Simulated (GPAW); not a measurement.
## one Mg atom in a Sc chain: current against bias, fitted and tested on a withheld row

System: one Mg atom in a Sc chain, 12 Sc and 1 Mg in the cell. Cell as run: a = 9.000, b = 9.000, c = 36.591 Å, angles 90.0, 90.0, 90.0°, 13 atoms. From the study “Conductance along a series: segments of Mg in a Sc chain”.

Method: GPAW LCAO, PAW setups; Landauer transmission from Green's functions with principal layers (ASE), zero bias; GPAW LCAO, PAW setups; Landauer transmission from Green's functions with principal layers (ASE), zero bias (GPAW 26.7.0). Settings shared by all rows: foreign atoms 1, DZP basis, LDA, grid spacing 0.2 Å, smearing width 0.1 eV, energies (-2, 2, 0.05) eV, broadening 0.0001 eV, 10 k-points along the leads, period 11.2 Å, temperature 77 K. The geometry was built from estimated bond lengths and not relaxed, so the numbers describe this model structure. The run had no spin polarisation, so a magnetic state, which chains and small molecules with open shells often have, wasn't tested. The currents use the zero-bias T(E) throughout, which holds only while the bias is small against the distance to the nearest feature.

Current through one cell, from the zero-bias transmission. not self-consistent under bias; the bias window is split evenly.

The table, with one value held back:

| bias (V) | current (μA) |
| --- | --- |
| 0.1 | 13.8 |
| 0.2 | 27.8 |
| 0.5 | ? |
| 1 | 129.6 |
| 1.5 | 184.0 |
| 2 | 219.8 |

Fit the rows given and predict the current at bias = 0.5 V.

**Law.** With a transmission fixed at zero bias and a window split evenly, the current is odd in the bias: the first term is the conductance and the next ones follow the change of the transmission across the window. In symbols, I = c1 V + c3 V³ + c5 V⁵, with current in μA.

**Fit.** Least squares on 5 rows gives c1 = 135.176, c3 = -4.7391 and c5 = -0.39378.

| bias (V) | computed | fit | computed − fit |
| --- | --- | --- | --- |
| 0.1 | 13.8 | 13.51 | 0.29 |
| 0.2 | 27.8 | 27.00 | 0.80 |
| 1 | 129.6 | 130.04 | -0.44 |
| 1.5 | 184.0 | 183.78 | 0.22 |
| 2 | 219.8 | 219.84 | -0.04 |

In this fit the linear term is a conductance of 1.74 G₀ (G₀ = 77.48 μS).

**Prediction.** At bias = 0.5 V the law predicts 66.98 μA. The computed value is 67.6 μA, 0.62 above the prediction (0.9 % of it). The row lies between fitted rows, so this is an interpolation. The miss is 1.4 times the rms residual of the fit, 0.44.

Run time: 2 min on 2 threads of Arm Neoverse V2, shared host (GPAW, transmission, LDA, LCAO, MgSc12, 13 atoms, k-mesh 1×1×2, basis dzp, transverse mesh 1×1).

[Hosts, paths, dates, database ids (printed as entryN), source tags and the programs' standing remarks are cut or masked in the printed files.]
